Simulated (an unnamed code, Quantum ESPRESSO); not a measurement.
# 1T-SnBr2, 1 layer in an electric field, part 3 of 5

How does 1T-SnBr2, 1 layer respond to a gate-like field without added charge?

Quantum ESPRESSO 7.5; plane-wave DFT, PBE, GBRV ultrasoft pseudopotentials; geometry and cross-check by the unnamed code with PAW datasets.

So far. Step 3 (Ground state: no field): The run needed 12 iterations to bring the estimated error under 1e-09 Ry. Step 4 (Electrostatic potential): The vacuum is flat to 0.1 meV/Å, so its level is well defined. Inside the slab the curve depends on the local part of the pseudopotentials; only the vacuum level has a meaning of its own.

## Step 5: Band structure: no field

The density is frozen and the levels are solved along a path.

f0.bands.in

```
&control
  prefix = 'f0.bands'
  outdir = './out'
  pseudo_dir = './pseudo'
  calculation = 'bands'
  tefield = .true.
  dipfield = .true.
/
&system
  ibrav = 0
  nat = 3
  ntyp = 2
  ecutwfc = 40
  ecutrho = 200
  occupations = 'smearing'
  smearing = 'fd'
  degauss = 0.004
  edir = 3
  emaxpos = 0.97
  eopreg = 0.04
  eamp = 0.0
  nbnd = 20
/
&electrons
  conv_thr = 1e-07
  mixing_beta = 0.4
  electron_maxstep = 120
  mixing_mode = 'local-TF'
/
ATOMIC_SPECIES
  Br  79.9040  br_pbe_v1.4.uspp.F.UPF
  Sn  118.7100  sn_pbe_v1.4.uspp.F.UPF
CELL_PARAMETERS angstrom
  4.38887951574448 0.00000000000000 0.00000000000000
  -2.19443975787224 3.80088115478387 -0.00000000000000
  0.00000000000000 0.00000000000000 20.02671871200000
ATOMIC_POSITIONS crystal
  Br  0.666666666667 0.333333333333 0.416970150386
  Sn  -0.000000000000 -0.000000000000 0.500000120566
  Br  0.333333333333 0.666666666667 0.583029729048
K_POINTS crystal_b
4
  0.0000000000 0.0000000000 0.0000000000 14
  0.5000000000 0.0000000000 0.0000000000 14
  0.3333333333 0.3333333333 0.0000000000 14
  0.0000000000 0.0000000000 0.0000000000 1
```

On the command line:

```console
> cp -r out/f0.save out/f0.bands.save
> cp out/f0.xml out/f0.bands.xml
> OMP_NUM_THREADS=1 mpirun -n 4 pw.x -nk 4 -in f0.bands.in > f0.bands.out
```

The program printed:

```text
[banner, memory and clock lines left out]
Program PWSCF v.7.5 starts

          URL

     Presently no symmetry can be used with electric field

     Atomic positions and unit cell read from directory:
     ./out/f0.bands.save/

     G-vector sticks info

     bravais-lattice index     =            0
     lattice parameter (alat)  =       8.2938  a.u.
     unit-cell volume          =    2254.4694 (a.u.)^3
     number of atoms/cell      =            3
     number of atomic types    =            2
     number of electrons       =        28.00
     number of Kohn-Sham states=           20
     kinetic-energy cutoff     =      40.0000  Ry
     charge density cutoff     =     200.0000  Ry
     Exchange-correlation=  SLA  PW   PBX  PBC
                           (   1   4   3   4   0   0   0)

     celldm(1)=   8.293780  celldm(2)=   0.000000  celldm(3)=   0.000000
     celldm(4)=   0.000000  celldm(5)=   0.000000  celldm(6)=   0.000000

     crystal axes: (cart. coord. in units of alat)
               a(1) = (   1.000000   0.000000   0.000000 )
               a(2) = (  -0.500000   0.866025  -0.000000 )
               a(3) = (   0.000000   0.000000   4.563060 )

     reciprocal axes: (cart. coord. in units 2 pi/alat)
               b(1) = (  1.000000  0.577350 -0.000000 )
               b(2) = (  0.000000  1.154701  0.000000 )
               b(3) = ( -0.000000  0.000000  0.219151 )

     PseudoPot. # 1 for Br read from file:
     ./pseudo/br_pbe_v1.4.uspp.F.UPF
     Pseudo is Ultrasoft + core correction, Zval =  7.0
     Generated by new atomic code, or converted to UPF format
     Using radial grid of  879 points,  6 beta functions with:
                l(1) =   0
                l(2) =   0
                l(3) =   1
                l(4) =   1
                l(5) =   2
                l(6) =   2
     Q(r) pseudized with  8 coefficients,  rinner =    1.100   1.100   1.100
                                                       1.100   1.100

     PseudoPot. # 2 for Sn read from file:
     ./pseudo/sn_pbe_v1.4.uspp.F.UPF
     Pseudo is Ultrasoft + core correction, Zval = 14.0
     Generated by new atomic code, or converted to UPF format
     Using radial grid of  891 points,  6 beta functions with:
                l(1) =   0
                l(2) =   0
                l(3) =   1
                l(4) =   1
                l(5) =   2
                l(6) =   2
     Q(r) pseudized with  8 coefficients,  rinner =    1.350   1.350   1.350
                                                       1.350   1.350

     atomic species   valence    mass     pseudopotential
     Br                7.00    79.90400     Br( 1.00)
     Sn               14.00   118.71000     Sn( 1.00)

     No symmetry found

   Cartesian axes

     site n.     atom                  positions (alat units)
         1        Br     tau(   1) = (   0.5000000   0.2886751   1.9026596  )
         2        Sn     tau(   2) = (   0.0000000   0.0000000   2.2815303  )
         3        Br     tau(   3) = (  -0.0000000   0.5773503   2.6603994  )

     number of k points=    43  Fermi-Dirac smearing, width (Ry)=  0.0040
                       cart. coord. in units 2pi/alat
        k(    1) = (   0.0000000   0.0000000   0.0000000), wk =   0.0465116
        k(    2) = (   0.0357143   0.0206197   0.0000000), wk =   0.0465116
        k(    3) = (   0.0714286   0.0412393   0.0000000), wk =   0.0465116
        k(    4) = (   0.1071429   0.0618590   0.0000000), wk =   0.0465116
        k(    5) = (   0.1428571   0.0824786   0.0000000), wk =   0.0465116
        k(    6) = (   0.1785714   0.1030983   0.0000000), wk =   0.0465116
        k(    7) = (   0.2142857   0.1237179   0.0000000), wk =   0.0465116
        k(    8) = (   0.2500000   0.1443376   0.0000000), wk =   0.0465116
        k(    9) = (   0.2857143   0.1649572   0.0000000), wk =   0.0465116
        k(   10) = (   0.3214286   0.1855769   0.0000000), wk =   0.0465116
        k(   11) = (   0.3571429   0.2061965   0.0000000), wk =   0.0465116
        k(   12) = (   0.3928571   0.2268162   0.0000000), wk =   0.0465116
        k(   13) = (   0.4285714   0.2474358   0.0000000), wk =   0.0465116
        k(   14) = (   0.4642857   0.2680555   0.0000000), wk =   0.0465116
        k(   15) = (   0.5000000   0.2886751   0.0000000), wk =   0.0465116
        k(   16) = (   0.4880952   0.3092948   0.0000000), wk =   0.0465116
        k(   17) = (   0.4761905   0.3299144   0.0000000), wk =   0.0465116
        k(   18) = (   0.4642857   0.3505341   0.0000000), wk =   0.0465116
        k(   19) = (   0.4523810   0.3711537   0.0000000), wk =   0.0465116
        k(   20) = (   0.4404762   0.3917734   0.0000000), wk =   0.0465116
        k(   21) = (   0.4285714   0.4123930   0.0000000), wk =   0.0465116
        k(   22) = (   0.4166667   0.4330127   0.0000000), wk =   0.0465116
        k(   23) = (   0.4047619   0.4536324   0.0000000), wk =   0.0465116
        k(   24) = (   0.3928571   0.4742520   0.0000000), wk =   0.0465116
        k(   25) = (   0.3809524   0.4948717   0.0000000), wk =   0.0465116
        k(   26) = (   0.3690476   0.5154913   0.0000000), wk =   0.0465116
        k(   27) = (   0.3571429   0.5361110   0.0000000), wk =   0.0465116
        k(   28) = (   0.3452381   0.5567306   0.0000000), wk =   0.0465116
        k(   29) = (   0.3333333   0.5773503   0.0000000), wk =   0.0465116
        k(   30) = (   0.3095238   0.5361110   0.0000000), wk =   0.0465116
        k(   31) = (   0.2857143   0.4948717   0.0000000), wk =   0.0465116
        k(   32) = (   0.2619048   0.4536324   0.0000000), wk =   0.0465116
        k(   33) = (   0.2380952   0.4123930   0.0000000), wk =   0.0465116
        k(   34) = (   0.2142857   0.3711537   0.0000000), wk =   0.0465116
        k(   35) = (   0.1904762   0.3299144   0.0000000), wk =   0.0465116
        k(   36) = (   0.1666667   0.2886751   0.0000000), wk =   0.0465116
        k(   37) = (   0.1428571   0.2474358   0.0000000), wk =   0.0465116
        k(   38) = (   0.1190476   0.2061965   0.0000000), wk =   0.0465116
        k(   39) = (   0.0952381   0.1649572   0.0000000), wk =   0.0465116
        k(   40) = (   0.0714286   0.1237179   0.0000000), wk =   0.0465116
        k(   41) = (   0.0476190   0.0824786   0.0000000), wk =   0.0465116
        k(   42) = (   0.0238095   0.0412393   0.0000000), wk =   0.0465116
        k(   43) = (   0.0000000   0.0000000   0.0000000), wk =   0.0465116

     Dense  grid:   107877 G-vectors     FFT dimensions: (  40,  40, 180)

     Smooth grid:    77037 G-vectors     FFT dimensions: (  36,  36, 160)

     The potential is recalculated from file :
     ./out/f0.bands.save/charge-density

[...]
-24.1498 -24.1425 -24.1389 -24.1347 -24.1262 -17.2248 -17.0758  -9.5257
    -6.6774  -5.7796  -5.6560  -4.9069  -4.8962  -3.8178  -0.4194   0.7807
     0.9574   2.9432   3.7787   4.0754

          k = 0.4286 0.2474 0.0000 (  9634 PWs)   bands (ev):

   -24.1506 -24.1424 -24.1390 -24.1345 -24.1256 -17.2019 -17.0738  -9.5545
    -6.7467  -5.8138  -5.6669  -4.9088  -4.9049  -3.8633  -0.4010   0.8061
     1.0166   2.8855   4.0474   4.2941

          k = 0.4643 0.2681 0.0000 (  9630 PWs)   bands (ev):

   -24.1511 -24.1424 -24.1391 -24.1343 -24.1252 -17.1865 -17.0735  -9.5728
    -6.7886  -5.8346  -5.6715  -4.9108  -4.9105  -3.8929  -0.3902   0.8210
     1.0493   2.8499   4.3276   4.4816

          k = 0.5000 0.2887 0.0000 (  9618 PWs)   bands (ev):

   -24.1513 -24.1424 -24.1391 -24.1343 -24.1251 -17.1810 -17.0737  -9.5791
    -6.8027  -5.8415  -5.6726  -4.9124  -4.9116  -3.9031  -0.3866   0.8259
     1.0597   2.8378   4.5195   4.5610

          k = 0.4881 0.3093 0.0000 (  9618 PWs)   bands (ev):

   -24.1512 -24.1423 -24.1391 -24.1343 -24.1252 -17.1804 -17.0737  -9.5789
    -6.8003  -5.8517  -5.6751  -4.9164  -4.9105  -3.8951  -0.3753   0.8211
     1.0591   2.8469   4.5214   4.5613

          k = 0.4762 0.3299 0.0000 (  9622 PWs)   bands (ev):

   -24.1511 -24.1423 -24.1392 -24.1343 -24.1253 -17.1787 -17.0737  -9.5784
    -6.7931  -5.8810  -5.6829  -4.9278  -4.9077  -3.8719  -0.3421   0.8071
     1.0576   2.8739   4.5268   4.5618

          k = 0.4643 0.3505 0.0000 (  9626 PWs)   bands (ev):

   -24.1508 -24.1421 -24.1394 -24.1342 -24.1255 -17.1758 -17.0738  -9.5777
    -6.7811  -5.9262  -5.6964  -4.9450  -4.9040  -3.8360  -0.2888   0.7852
     1.0549   2.9191   4.5357   4.5617

          k = 0.4524 0.3712 0.0000 (  9622 PWs)   bands (ev):

   -24.1505 -24.1420 -24.1397 -24.1342 -24.1258 -17.1719 -17.0739  -9.5767
    -6.7645  -5.9832  -5.7164  -4.9654  -4.9004  -3.7910  -0.2179   0.7573
     1.0512   2.9824   4.5478   4.5596

          k = 0.4405 0.3918 0.0000 (  9628 PWs)   bands (ev):

   -24.1501 -24.1417 -24.1401 -24.1341 -24.1262 -17.1670 -17.0742  -9.5758
    -6.7434  -6.0475  -5.7437  -4.9860  -4.8978  -3.7409  -0.1332   0.7257
     1.0464   3.0638   4.5544   4.5627

          k = 0.4286 0.4124 0.0000 (  9628 PWs)   bands (ev):

   -24.1496 -24.1415 -24.1405 -24.1340 -24.1266 -17.1613 -17.0748  -9.5749
    -6.7182  -6.1151  -5.7785  -5.0042  -4.8968  -3.6896  -0.0387   0.6926
     1.0407   3.1631   4.5449   4.5798

          k = 0.4167 0.4330 0.0000 (  9614 PWs)   bands (ev):

   -24.1491 -24.1412 -24.1409 -24.1338 -24.1271 -17.1548 -17.0757  -9.5741
    -6.6892  -6.1824  -5.8205  -5.0178  -4.8977  -3.6404   0.0610   0.6603
     1.0342   3.2798   4.5305   4.5977

          k = 0.4048 0.4536 0.0000 (  9618 PWs)   bands (ev):

   -24.1486 -24.1415 -24.1410 -24.1336 -24.1276 -17.1477 -17.0770  -9.5737
    -6.6568  -6.2466  -5.8683  -5.0257  -4.9008  -3.5961   0.1611   0.6304
     1.0273   3.4127   4.5105   4.6142

          k = 0.3929 0.4743 0.0000 (  9630 PWs)   bands (ev):

   -24.1480 -24.1420 -24.1407 -24.1333 -24.1282 -17.1401 -17.0789  -9.5736
    -6.6218  -6.3055  -5.9198  -5.0277  -4.9062  -3.5583   0.2566   0.6040
     1.0204   3.5599   4.4854   4.6253

          k = 0.3810 0.4949 0.0000 (  9632 PWs)   bands (ev):

   -24.1474 -24.1426 -24.1405 -24.1330 -24.1288 -17.1322 -17.0815  -9.5739
    -6.5853  -6.3571  -5.9720  -5.0239  -4.9141  -3.5282   0.3428   0.5817
     1.0143   3.7178   4.4562   4.6257

          k = 0.3690 0.5155 0.0000 (  9624 PWs)   bands (ev):

   -24.1468 -24.1432 -24.1403 -24.1326 -24.1293 -17.1242 -17.0849  -9.5745
    -6.5491  -6.4004  -6.0213  -5.0153  -4.9244  -3.5059   0.4153   0.5635
     1.0097   3.8796   4.4262   4.6102

          k = 0.3571 0.5361 0.0000 (  9634 PWs)   bands (ev):

   -24.1462 -24.1438 -24.1401 -24.1321 -24.1299 -17.1162 -17.0892  -9.5752
    -6.5157  -6.4344  -6.0631  -5.0028  -4.9372  -3.4912   0.4708   0.5488
     1.0072   4.0314   4.4033   4.5771

          k = 0.3452 0.5567 0.0000 (  9612 PWs)   bands (ev):

   -24.1456 -24.1444 -24.1401 -24.1316 -24.1305 -17.1084 -17.0946  -9.5758
    -6.4889  -6.4587  -6.0920  -4.9872  -4.9523  -3.4832   0.5077   0.5369
     1.0065   4.1417   4.4089   4.5279

          k = 0.3333 0.5774 0.0000 (  9606 PWs)   bands (ev):

   -24.1450 -24.1450 -24.1400 -24.1311 -24.1311 -17.1011 -17.1011  -9.5761
    -6.4731  -6.4731  -6.1026  -4.9697  -4.9697  -3.4808   0.5264   0.5264
     1.0067   4.1753   4.4643   4.4643

          k = 0.3095 0.5361 0.0000 (  9642 PWs)   bands (ev):

   -24.1461 -24.1439 -24.1401 -24.1321 -24.1300 -17.1178 -17.0882  -9.5742
    -6.4762  -6.4732  -6.0622  -5.0092  -4.9318  -3.4878   0.5049   0.5180
     1.0024   4.1232   4.3004   4.5632

          k = 0.2857 0.4949 0.0000 (  9630 PWs)   bands (ev):

   -24.1468 -24.1429 -24.1404 -24.1331 -24.1290 -17.1399 -17.0787  -9.5666
    -6.4961  -6.4390  -5.9652  -5.0509  -4.8950  -3.5029   0.4667   0.4743
     0.9842   4.0406   4.1056   4.5326

          k = 0.2619 0.4536 0.0000 (  9630 PWs)   bands (ev):

   -24.1472 -24.1421 -24.1407 -24.1339 -24.1283 -17.1672 -17.0734  -9.5506
    -6.4990  -6.3775  -5.8433  -5.0879  -4.8641  -3.5189   0.3883   0.4272
     0.9521   3.9100   3.9487   4.4391

          k = 0.2381 0.4124 0.0000 (  9628 PWs)   bands (ev):

   -24.1472 -24.1417 -24.1407 -24.1345 -24.1280 -17.1993 -17.0728  -9.5249
    -6.4699  -6.2972  -5.7122  -5.1124  -4.8423  -3.5316   0.2902   0.3603
     0.9110   3.7393   3.8367   4.1524

          k = 0.2143 0.3712 0.0000 (  9618 PWs)   bands (ev):

   -24.1468 -24.1420 -24.1402 -24.1350 -24.1282 -17.2354 -17.0768  -9.4898
    -6.4032  -6.2054  -5.5802  -5.1178  -4.8314  -3.5396   0.1750   0.2755
     0.8631   3.6042   3.6911   3.8730

          k = 0.1905 0.3299 0.0000 (  9600 PWs)   bands (ev):

   -24.1460 -24.1426 -24.1396 -24.1354 -24.1286 -17.2740 -17.0851  -9.4472
    -6.2981  -6.1065  -5.4529  -5.1020  -4.8317  -3.5443   0.0428   0.1802
     0.8048   3.4706   3.5151   3.6732

          k = 0.1667 0.2887 0.0000 (  9623 PWs)   bands (ev):

   -24.1449 -24.1431 -24.1391 -24.1356 -24.1295 -17.3137 -17.0969  -9.4002
    -6.1567  -6.0002  -5.3345  -5.0682  -4.8417  -3.5500  -0.1082   0.0862
     0.7293   3.2784   3.3249   3.6328

          k = 0.1429 0.2474 0.0000 (  9641 PWs)   bands (ev):

   -24.1437 -24.1435 -24.1386 -24.1357 -24.1306 -17.3527 -17.1109  -9.3527
    -5.9840  -5.8823  -5.2283  -5.0243  -4.8593  -3.5645  -0.2808   0.0091
     0.6325   3.0909   3.1358   3.7000

          k = 0.1190 0.2062 0.0000 (  9671 PWs)   bands (ev):

   -24.1443 -24.1421 -24.1383 -24.1357 -24.1317 -17.3892 -17.1259  -9.3084
    -5.7878  -5.7480  -5.1367  -4.9794  -4.8813  -3.5985  -0.4770  -0.0355
     0.5193   2.9403   2.9573   3.6972

          k = 0.0952 0.1650 0.0000 (  9681 PWs)   bands (ev):

   -24.1449 -24.1407 -24.1380 -24.1356 -24.1329 -17.4217 -17.1405  -9.2702
    -5.5953  -5.5798  -5.0610  -4.9408  -4.9045  -3.6614  -0.6931  -0.0367
     0.4039   2.7944   2.8278   3.5394

          k = 0.0714 0.1237 0.0000 (  9667 PWs)   bands (ev):

   -24.1454 -24.1394 -24.1378 -24.1356 -24.1339 -17.4485 -17.1535  -9.2401
    -5.4281  -5.3770  -5.0019  -4.9255  -4.9131  -3.7555  -0.9141   0.0048
     0.3023   2.6502   2.7471   3.3987

          k = 0.0476 0.0825 0.0000 (  9657 PWs)   bands (ev):

   -24.1458 -24.1384 -24.1377 -24.1355 -24.1347 -17.4686 -17.1636  -9.2186
    -5.2589  -5.2023  -4.9612  -4.9397  -4.8995  -3.8689  -1.1123   0.0725
     0.2252   2.5298   2.6922   3.2849

          k = 0.0238 0.0412 0.0000 (  9667 PWs)   bands (ev):

   -24.1460 -24.1378 -24.1377 -24.1354 -24.1352 -17.4810 -17.1700  -9.2058
    -5.1130  -5.0840  -4.9551  -4.9275  -4.9041  -3.9708  -1.2525   0.1359
     0.1778   2.4453   2.6600   3.2098

          k = 0.0000 0.0000 0.0000 (  9683 PWs)   bands (ev):

   -24.1461 -24.1376 -24.1376 -24.1353 -24.1353 -17.4852 -17.1722  -9.2016
    -5.0437  -5.0437  -4.9565  -4.9176  -4.9176  -4.0140  -1.3035   0.1619
     0.1619   2.4141   2.6493   3.1835

     XML data file, pseudopotentials, collected wavefunctions

[key lines of the parts left out:]
Dipole field          0.0000 Ry au,
```

Hardware: 4 MPI ranks of Arm Neoverse V1, shared host.

Band numbers count within the set of bands kept for display. Electronic bands along the path, in eV, zero at the highest filled level of the SCF mesh; v1 is the highest filled band, c1 the lowest empty one:

```csv
point,v4,v3,v2,v1,c1,c2,c3,c4
Γ,-1.48,-1.44,-1.44,-0.53,2.18,3.64,3.64,5.89
halfway,-2.00,-1.44,-1.37,-0.14,2.93,3.87,4.05,6.49
M,-2.19,-1.43,-1.43,-0.42,3.09,4.31,4.54,6.32
halfway,-2.34,-1.54,-1.42,-0.16,3.54,4.14,4.51,6.76
K,-2.62,-1.49,-1.49,0.00,4.01,4.01,4.49,7.66
halfway,-1.85,-1.59,-1.36,-0.07,3.37,3.57,4.21,6.76
Γ,-1.48,-1.44,-1.44,-0.53,2.18,3.64,3.64,5.89
```

Along this path the valence top lies at K and the conduction bottom at Γ.

## Step 6: SCF with pw.x: field 0.1 V/Å

eamp is the field in Hartree atomic units (1 a.u. = 51.42 V/Å). With dipfield on, it is the field in the vacuum beside an isolated sheet. The run starts from the density of the one before.

f1.in

```
&control
  prefix = 'f1'
  outdir = './out'
  pseudo_dir = './pseudo'
  calculation = 'scf'
  tprnfor = .true.
  tefield = .true.
  dipfield = .true.
/
&system
  ibrav = 0
  nat = 3
  ntyp = 2
  ecutwfc = 40
  ecutrho = 200
  occupations = 'smearing'
  smearing = 'fd'
  degauss = 0.004
  edir = 3
  emaxpos = 0.97
  eopreg = 0.04
  eamp = 0.00194469
/
&electrons
  conv_thr = 1e-09
  mixing_beta = 0.4
  electron_maxstep = 120
  mixing_mode = 'plain'
  startingpot = 'file'
/
ATOMIC_SPECIES
  Br  79.9040  br_pbe_v1.4.uspp.F.UPF
  Sn  118.7100  sn_pbe_v1.4.uspp.F.UPF
CELL_PARAMETERS angstrom
  4.38887951574448 0.00000000000000 0.00000000000000
  -2.19443975787224 3.80088115478387 -0.00000000000000
  0.00000000000000 0.00000000000000 20.02671871200000
ATOMIC_POSITIONS crystal
  Br  0.666666666667 0.333333333333 0.416970150386
  Sn  -0.000000000000 -0.000000000000 0.500000120566
  Br  0.333333333333 0.666666666667 0.583029729048
K_POINTS automatic
  12 12 1 0 0 0
```

On the command line:

```console
> cp -r out/f0.save out/f1.save
> OMP_NUM_THREADS=1 mpirun -n 4 pw.x -nk 4 -in f1.in > f1.out
```

The program printed:

```text
[banner, memory and clock lines left out]
Program PWSCF v.7.5 starts
[...]
number of electrons       =        28.00
     number of Kohn-Sham states=           18
     kinetic-energy cutoff     =      40.0000  Ry
     charge density cutoff     =     200.0000  Ry
[...]
number of k points=    74  Fermi-Dirac smearing, width (Ry)=  0.0040
[...]
Dense  grid:   107877 G-vectors     FFT dimensions: (  40,  40, 180)
[...]
The initial density is read from file :
[...]
negative rho (up, down):  5.666E-05 0.000E+00
[...]
Starting wfcs are   17 randomized atomic wfcs +    1 random wfcs
[...]
negative rho (up, down):  5.651E-05 0.000E+00
[...]
estimated scf accuracy    <       0.00545330 Ry
[...]
negative rho (up, down):  5.653E-05 0.000E+00
[...]
estimated scf accuracy    <       0.01674089 Ry
[...]
negative rho (up, down):  5.649E-05 0.000E+00
[...]
estimated scf accuracy    <       0.00001145 Ry
[...]
negative rho (up, down):  5.654E-05 0.000E+00
[...]
estimated scf accuracy    <       0.00000278 Ry
[...]
negative rho (up, down):  5.657E-05 0.000E+00
[...]
estimated scf accuracy    <       0.00000007 Ry
[...]
negative rho (up, down):  5.659E-05 0.000E+00
[...]
estimated scf accuracy    <       0.00000002 Ry
[...]
negative rho (up, down):  5.660E-05 0.000E+00
[...]
estimated scf accuracy    <          2.6E-09 Ry
[...]
negative rho (up, down):  5.660E-05 0.000E+00
[...]
Computed dipole along edir(3) :
        Dipole                0.0829 Ry au,          0.2107 Debye
        Dipole field          0.0005 Ry au,
        E field amplitude [Ha a.u.]:  1.9447E-03
        Potential amp.        0.1077 Ry
        Total length         36.3312 bohr
[...]
the Fermi energy is    -2.2817 ev
!    total energy              =    -253.10436026 Ry
     estimated scf accuracy    <          4.0E-10 Ry
     smearing contrib. (-TS)   =      -0.00000000 Ry
     internal energy E=F+TS    =    -253.10436026 Ry
[...]
one-electron contribution =    -710.44145910 Ry
     hartree contribution      =     361.72967183 Ry
     xc contribution           =     -95.14986207 Ry
     ewald contribution        =     190.75757316 Ry
     electric field correction =      -0.00028408 Ry
     convergence has been achieved in   8 iterations
     negative rho (up, down):  5.660E-05 0.000E+00
[...]
Total force =     0.002069     Total SCF correction =     0.000074
[...]
```

Numbers from this step:

* free energy: -3443.6603 eV
* Fermi energy: -2.282 eV
* dipole along the normal: 0.04387 e·Å
* valence top, on the run's zero: -3.466 eV
* conduction bottom, on the run's zero: -1.289 eV

The dipole goes from 0.0000 to 0.0439 e Å, 0.4387 e Å per V/Å.

## Step 7: Potential by pp.x

f1.pot.in

```
&inputpp
  prefix = 'f1'
  outdir = './out'
  filplot = 'f1.pot.dat'
  plot_num = 11
/
```

On the command line:

```console
> OMP_NUM_THREADS=1 mpirun -n 4 pp.x -in f1.pot.in > f1.pot.out
```

Read from the output:

```
slope of the potential above                                          : 0.1000 eV/Å
upper vacuum line continued to the top atoms, over the valence top    : 6.446 eV
slope of the potential below                                          : 0.09999 eV/Å
lower vacuum line continued to the bottom atoms, over the valence top : 6.590 eV
```

The slope in the vacuum is 0.100 eV/Å for an applied 0.10 V/Å, as it should be.

[end of part 3 of 5]

[Logs are printed without paths, hosts, clocks, repeated set-up lines and the standing remarks that a program may print on its own settings, such as how far it seeks lower states.]

[Hosts, paths, dates, database ids (printed as entryN), source tags and the programs' standing remarks are cut or masked in the printed files.]

[Maps of the electrostatic potential energy from the unnamed code leave out the sawtooth potential of an applied field or a dipole correction, so their vacuum need not be flat; planar profiles and work functions include it.]
